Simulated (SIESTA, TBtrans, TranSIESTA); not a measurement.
# 2 layers of graphene between Ni(111) leads, 3.2 Å off each face: electron transport, part 2 of 4

Aim: the magnetoresistance of 2 layers of graphene between Ni(111) leads, 3.2 Å off each face. The current runs along the third cell vector; the first and last atoms are layers of the leads.

SIESTA 5.4.2, TranSIESTA 5.4.2 and TBtrans 5.4.2; LDA, numerical atomic orbitals (SZP), PseudoDojo norm-conserving files converted to PSML; Green functions with half-infinite leads (the session's first sound run).

So far. Step 2 (The electrode): SIESTA lists orbital radii in bohr. The longest on the lead's atoms, 6.13 bohr, is 3.24 Å, so two such orbitals overlap up to 6.49 Å; the nearest atoms of layers two apart are 14.30 Å apart. The projectors of the pseudopotentials let the Hamiltonian reach a little farther than the overlap.

### Step 3. The junction at zero bias, case parallel

This step: LDA, numerical atomic orbitals (SZP), PseudoDojo norm-conserving files converted to PSML; open system by non-equilibrium Green functions (TranSIESTA 5.4.2).

Now the junction itself. A periodic cycle gives a start, then the density is found from Green functions with open boundaries, summed on a complex contour that starts below the deepest valence shell.

The input, DEV.fdf:

```
SystemLabel DEV
NumberOfAtoms 24
NumberOfSpecies 2
%block ChemicalSpeciesLabel
  1 28 Ni
  2 6 C
%endblock ChemicalSpeciesLabel
LatticeConstant 1.0 Ang
%block LatticeVectors
  2.489016 0.000000 0.000000
  1.244508 2.155551 0.000000
  0.000000 0.000000 48.343186
%endblock LatticeVectors
AtomicCoordinatesFormat Ang
%block AtomicCoordinatesAndAtomicSpecies
  0.000000 0.000000 1.016136 1
  1.244508 0.718517 3.048409 1
  2.489016 1.437034 5.080682 1
  0.000000 0.000000 7.112955 1
  1.244508 0.718517 9.145228 1
  2.489016 1.437034 11.177501 1
  0.000000 0.000000 13.209774 1
  1.244508 0.718517 15.242047 1
  2.489016 1.437034 17.274320 1
  2.489016 1.437034 20.474320 2
  0.000000 0.000000 20.474320 2
  1.244508 0.718517 23.804320 2
  2.489016 1.437034 23.804320 2
  1.244508 0.718517 27.004320 1
  2.489016 1.437034 29.036593 1
  0.000000 0.000000 31.068866 1
  1.244508 0.718517 33.101139 1
  2.489016 1.437034 35.133412 1
  0.000000 0.000000 37.165685 1
  1.244508 0.718517 39.197958 1
  2.489016 1.437034 41.230231 1
  0.000000 0.000000 43.262504 1
  1.244508 0.718517 45.294777 1
  2.489016 1.437034 47.327050 1
%endblock AtomicCoordinatesAndAtomicSpecies
%block DM.InitSpin
  1 0.70
  2 0.70
  3 0.70
  4 0.70
  5 0.70
  6 0.70
  7 0.70
  8 0.70
  9 0.70
  14 0.70
  15 0.70
  16 0.70
  17 0.70
  18 0.70
  19 0.70
  20 0.70
  21 0.70
  22 0.70
  23 0.70
  24 0.70
%endblock DM.InitSpin
XC.Functional LDA
XC.Authors PW92
PAO.BasisSize SZP
PAO.EnergyShift 0.01 Ry
PAO.SplitNorm 0.15
Mesh.Cutoff 300 Ry
ElectronicTemperature 300 K
Spin polarized
MaxSCFIterations 200
SCF.MustConverge true
SCF.DM.Tolerance 0.002
SCF.H.Tolerance 0.03 eV
TS.SCF.DM.Tolerance 0.0001
TS.SCF.H.Tolerance 2.205e-04 Ry
SCF.Mixer.Method Pulay
SCF.Mixer.Weight 0.05
SCF.Mixer.History 10
WriteMullikenPop 1
%block kgrid.MonkhorstPack
  10 0 0 0.0
  0 10 0 0.0
  0 0 2 0.0
%endblock kgrid.MonkhorstPack
%block TS.Elecs
  Left
  Right
%endblock TS.Elecs
%block TS.Elec.Left
  HS ELEC.TSHS
  DM-init bulk
  chemical-potential Left
  semi-inf-direction -A3
  electrode-position 1
  bulk true
  Eta 0.0001 eV
  Out-of-core true
  tbt.Out-of-core false
%endblock TS.Elec.Left
%block TS.Elec.Right
  HS ELEC.TSHS
  DM-init bulk
  chemical-potential Right
  semi-inf-direction +A3
  electrode-position end -1
  bulk true
  Eta 0.0001 eV
  Out-of-core true
  tbt.Out-of-core false
%endblock TS.Elec.Right
%block TS.ChemPots
  Left
  Right
%endblock TS.ChemPots
%block TS.ChemPot.Left
  mu V/2
  contour.eq
    begin
      C-Left
      T-Left
    end
%endblock TS.ChemPot.Left
%block TS.Contour.C-Left
  part circle
  from -130.0 eV + V/2 to -10 kT + V/2
  points 40
  method g-legendre
%endblock TS.Contour.C-Left
%block TS.Contour.T-Left
  part tail
  from prev to inf
  points 10
  method g-fermi
%endblock TS.Contour.T-Left
%block TS.ChemPot.Right
  mu -V/2
  contour.eq
    begin
      C-Right
      T-Right
    end
%endblock TS.ChemPot.Right
%block TS.Contour.C-Right
  part circle
  from -130.0 eV - V/2 to -10 kT - V/2
  points 40
  method g-legendre
%endblock TS.Contour.C-Right
%block TS.Contour.T-Right
  part tail
  from prev to inf
  points 10
  method g-fermi
%endblock TS.Contour.T-Right
TS.Elecs.Neglect.Principal true
TS.Contours.Eq.Pole 2.5 eV
%block TS.Contours.nEq
  neq
%endblock TS.Contours.nEq
%block TS.Contour.nEq.neq
  part line
  from -|V|/2 - 5 kT to |V|/2 + 5 kT
  delta 0.02 eV
  method mid-rule
%endblock TS.Contour.nEq.neq
Diag.ParallelOverK true
SaveElectrostaticPotential true
DM.UseSaveDM true
SolutionMethod transiesta
TS.Voltage 0 eV
TS.SCF.dQ.Converge false
TS.Contours.nEq.Eta 0.005 eV
```

On the command line:

```console
> OMP_NUM_THREADS=1 mpirun -n 4 siesta DEV.fdf > parallel.scf0.out
```

The log of the run:

```text
[set-up: chosen lines alone; mixer, timer, moment and ruler lines and repeats of a warning are left out throughout]
                           *  WELCOME TO SIESTA  *
reinit: Reading from file DEV.fdf
reinit: System Label: DEV
Semicore shell(s) with  8 electrons included in the valence for Ni
# WARNING: This information might be incomplete!
siesta: System type = bulk
initatomlists: Number of atoms, orbitals, and projectors:     24   296   392
redata: Spin configuration                          = collinear
redata: Mesh Cutoff                                 =   300.0000 Ry
redata: Max. number of SCF Iter                     =      200
Total number of electrons:   376.000000
siesta: k-grid: Number of k-points = 116
Electrode: Left has very few k-points in the semi-infinite direction, at least 20 is recommended.
ts: Voltage                                         =    0.0000 Volts
ts: Electronic temperature                          =  300.000000 K
ts: Solution method                                 =    BTD
ts:           >> Electrodes <<
ts: >> Left
ts:   Semi-infinite direction for electrode         = negative wrt. E3
ts:   Chemical shift                                =    0.000000 eV
ts:   Electronic temperature                        =  300.000000 K
ts:   Bulk H, S in electrode region                 =    T
ts: >> Right
ts:   Semi-infinite direction for electrode         = positive wrt. E3
ts:   Chemical shift                                =    0.000000 eV
ts:   Electronic temperature                        =  300.000000 K
ts:   Bulk H, S in electrode region                 =    T
ts:            >> Residual contour <<
ts:    Number of poles                              =   16
ts:          >> Equilibrium contour <<
 Left principal cell is perfect!
 Right principal cell is perfect!
Attempting to read DM, EDM from TSDE file... Failed...
Attempting to read DM from file... Failed...
transiesta: Initialization run using siesta
InitMesh: MESH = 24 x 24 x 512 = 294912
InitMesh: Mesh cutoff (required, used) =   300.000   310.007 Ry
[...]
iscf     Eharris(eV)        E_KS(eV)     FreeEng(eV)     dDmax    Ef(eV) dHmax(eV)
   scf:    1   -89857.097975   -91186.162468   -91186.217857  0.903800 -1.405262606.133386
   scf:    2   476413.688307    91205.263140    91205.239685  1.468955 13.553219**********
   scf:    3  -102236.272194   -89028.274891   -89028.348291  1.487851 -2.144672387.895091
   scf:    4   -80021.770767   -89140.740120   -89140.814531  0.638499 -1.232814696.210614
   scf:    5   -79743.875166   -87817.062826   -87817.128951  0.386419 -1.466711**********
   scf:    6   -89808.418480   -90575.538315   -90575.624518  0.194499 -1.566558645.386793
   scf:    7   -91194.380685   -91663.734475   -91663.811577  0.270898 -1.875894230.802607
   scf:    8   -91331.910997   -91621.343900   -91621.416349  0.122513 -1.908178302.439743
   scf:    9   -91864.605487   -91823.729399   -91823.804001  0.131919 -1.959232 78.263788
   scf:   10   -91814.911395   -91824.142543   -91824.213202  0.060834 -2.111170 60.730766
   scf:   11   -91782.963245   -91815.171538   -91815.243877  0.067347 -2.214225110.564988
   scf:   12   -91853.964836   -91846.420284   -91846.494576  0.070141 -2.450159 47.049622
[... 73 further cycles ...]
ts-scf:   14  -108983.304753  -108983.298578  -108983.298578  0.000262 -3.912183  0.077006
ts-q:         D        E1        C1        E2        C2         dQ    Qup-Qdn
ts-q:   159.800   107.795     0.200   107.795     0.204 -0.361E-03  0.143E+02
ts-scf:   15  -108983.300169  -108983.299319  -108983.299319  0.000039 -3.912183  0.041559
ts-q:   159.800   107.795     0.200   107.795     0.204 -0.329E-03  0.143E+02
ts-scf:   16  -108983.302954  -108983.301132  -108983.301132  0.000038 -3.912183  0.032164
ts-q:   159.801   107.795     0.200   107.795     0.204 -0.181E-03  0.143E+02
ts-scf:   17  -108983.302637  -108983.301859  -108983.301859  0.000041 -3.912183  0.016845
ts-q:   159.801   107.795     0.200   107.795     0.204 -0.152E-03  0.143E+02
ts-scf:   18  -108983.303159  -108983.302504  -108983.302504  0.000043 -3.912183  0.019056
ts-q:   159.800   107.795     0.200   107.795     0.204 -0.218E-03  0.143E+02
ts-scf:   19  -108983.300246  -108983.301387  -108983.301387  0.000030 -3.912183  0.020405
ts-q:   159.800   107.795     0.200   107.795     0.204 -0.179E-03  0.143E+02
ts-scf:   20  -108983.300159  -108983.300766  -108983.300766  0.000043 -3.912183  0.017103
ts-q:   159.801   107.795     0.200   107.795     0.204 -0.138E-03  0.143E+02
ts-scf:   21  -108983.301268  -108983.301010  -108983.301010  0.000012 -3.912183  0.012372
ts-q:   159.801   107.795     0.200   107.795     0.204  0.113E-04  0.143E+02
ts-scf:   22  -108983.301366  -108983.301163  -108983.301163  0.000024 -3.912183  0.010032
ts-q:   159.801   107.795     0.200   107.795     0.204 -0.806E-04  0.143E+02
ts-scf:   23  -108983.300499  -108983.300847  -108983.300847  0.000011 -3.912183  0.009051
ts-q:   159.801   107.795     0.200   107.795     0.204 -0.110E-03  0.143E+02
ts-scf:   24  -108983.300129  -108983.300493  -108983.300493  0.000008 -3.912183  0.012166
ts-q:   159.801   107.795     0.200   107.795     0.204 -0.397E-04  0.143E+02
ts-scf:   25  -108983.299814  -108983.300142  -108983.300142  0.000023 -3.912183  0.002978
SCF Convergence by DM+H criterion
max |DM_out - DM_in|         :     0.0000229138
max |H_out - H_in|      (eV) :     0.0029775820
     Q(TS) - Q(dev)          :    -0.0000397075
SCF cycle converged after 25 iterations
[...]
siesta: E_KS(eV) =           -91859.8934
[...]
Max    0.579526    constrained
[...]
Max    0.579526    constrained
[...]
transiesta: Charge distribution, target =    376.00000
Total charge                  [Q]  :    195.17222    180.82774    375.99996
Device                        [D]  :     82.83025     76.97038
Left                          [E1] :    56.01431     51.78102
Left                 / device [C1] :     0.10409      0.09619
Right                         [E2] :    56.01431     51.78102
Right                / device [C2] :     0.10448      0.09923
Other                         [O]  :      0.10477      0.09989
Excess charge                [dQ]  : -3.97075E-05
[...]
siesta: Final energy (eV):
siesta:  Band Struct. =  -13736.450123
siesta:       Kinetic =   43771.469014
siesta:       Hartree =  154881.531219
siesta:         Edftu =       0.000000
siesta:       Eso     =       0.000000
siesta:    Ext. field =       0.000000
siesta:         Exch. =  -10907.270020
siesta:         Corr. =    -874.561281
siesta:     Bulk bias =       0.000000
siesta:   Exch.-corr. =  -11781.831301
siesta:  Ion-electron = -354976.656362
siesta:       Ion-ion =   76245.594062
siesta:       Ekinion =       0.000000
siesta: D3 dispersion =       0.000000
siesta:         Total =  -91859.893367
ts:         E-dN  =       0.000000
ts:     Band Stru =   -5611.364764
ts:       Kinetic =   17769.615601
ts:      Ion-elec = -346098.209722
ts:         Total = -108983.300142
siesta:         Fermi =      -3.912183
siesta: Atomic forces (eV/Ang):
siesta:      1   -0.000000    0.000000    0.005689
siesta:      2    0.000000   -0.000000   -0.001188
siesta:      3    0.000000    0.000000    0.005131
siesta:      4    0.000000   -0.000000    0.003080
siesta:      5   -0.000000   -0.000000   -0.052278
siesta:      6    0.000000    0.000000    0.125803
siesta:      7   -0.000000   -0.000000    0.078591
siesta:      8   -0.000000    0.000000    0.123090
siesta:      9    0.000000   -0.000000   -0.578746
siesta:     10    0.000000    0.000001   -0.098983
siesta:     11    0.000000   -0.000001   -0.100463
siesta:     12    0.000000    0.000001    0.115636
siesta:     13    0.000000   -0.000001    0.080161
siesta:     14    0.000000    0.000000    0.579526
siesta:     15    0.000000    0.000000   -0.133156
siesta:     16   -0.000000   -0.000000   -0.057845
siesta:     17   -0.000000   -0.000000   -0.017282
siesta:     18   -0.000000    0.000000   -0.015605
siesta:     19    0.000000   -0.000000   -0.047471
siesta:     20   -0.000000    0.000000    0.000198
siesta:     21   -0.000000    0.000000   -0.003222
siesta:     22   -0.000000   -0.000000   -0.005233
siesta:     23   -0.000000    0.000000    0.001086
siesta:     24    0.000000   -0.000000   -0.005791
siesta: ----------------------------------------
siesta:    Tot    0.000000    0.000000    0.000730
[...]
WARNING: BASIS_ENTHALPY and BASIS_HARRIS_ENTHALPY files are deprecated. They will be removed in future releases.
[...]
Mulliken Atomic Populations:
Atom #   charge [q] valence [e]      Sz [e]  Species
     1     0.000007   17.999993    0.706364  Ni
     2    -0.000014   18.000014    0.706360  Ni
     3     0.000007   17.999993    0.706364  Ni
     4     0.000007   17.999993    0.706364  Ni
     5     0.000117   17.999883    0.706314  Ni
     6     0.002067   17.997933    0.707919  Ni
     7    -0.022579   18.022579    0.712085  Ni
     8    -0.113294   18.113294    0.751059  Ni
     9     0.167123   17.832877    0.785023  Ni
    10    -0.018209    4.018209   -0.009184  C
    11    -0.015583    4.015583   -0.010546  C
    12    -0.017923    4.017923   -0.009270  C
    13    -0.014337    4.014337   -0.009323  C
    14     0.166367   17.833633    0.785938  Ni
    15    -0.112647   18.112647    0.749729  Ni
    16    -0.015927   18.015927    0.714222  Ni
    17    -0.003873   18.003873    0.703562  Ni
    18    -0.001742   18.001742    0.703150  Ni
    19     0.000502   17.999498    0.706532  Ni
    20    -0.000035   18.000035    0.706377  Ni
    21     0.000007   17.999993    0.706364  Ni
    22     0.000007   17.999993    0.706364  Ni
    23    -0.000014   18.000014    0.706360  Ni
    24     0.000007   17.999993    0.706364  Ni
-------------------------------------------
 Total     0.000040               14.344485
[...]
Job completed
Job completed
```

Elapsed: 12 min, on 4 MPI ranks of Arm Neoverse V1, shared host; peak memory 0.91 GiB.

This step gave:

* orbitals: 296
* excess charge of the open region: -3.97e-5 e

Mulliken moment by atom:

| atom | Mulliken moment (μB) |
| --- | --- |
| Ni1 | 0.706 |
| Ni2 | 0.706 |
| Ni3 | 0.706 |
| Ni4 | 0.706 |
| Ni5 | 0.706 |
| Ni6 | 0.708 |
| Ni7 | 0.712 |
| Ni8 | 0.751 |
| Ni9 | 0.785 |
| C10 | -0.009 |
| C11 | -0.010 |
| C12 | -0.010 |
| C13 | -0.009 |
| Ni14 | 0.786 |
| Ni15 | 0.750 |
| Ni16 | 0.714 |
| Ni17 | 0.704 |
| Ni18 | 0.703 |
| Ni19 | 0.707 |
| Ni20 | 0.706 |
| Ni21 | 0.706 |
| Ni22 | 0.706 |
| Ni23 | 0.706 |
| Ni24 | 0.706 |

The open region is not held to a fixed charge; it ends 4.0e-5 electron under neutrality, which is small.

(Part 2 of 4 ends here.)

[Logs are printed without paths, hosts, clocks, repeated set-up lines and the standing remarks that a program may print on its own settings, such as how far it seeks lower states.]

[Hosts, paths, dates, database ids (printed as entryN), source tags and the programs' standing remarks are cut or masked in the printed files.]

[The hand estimate by Mott's formula is printed only where it lies within 25 % of the full integral.]
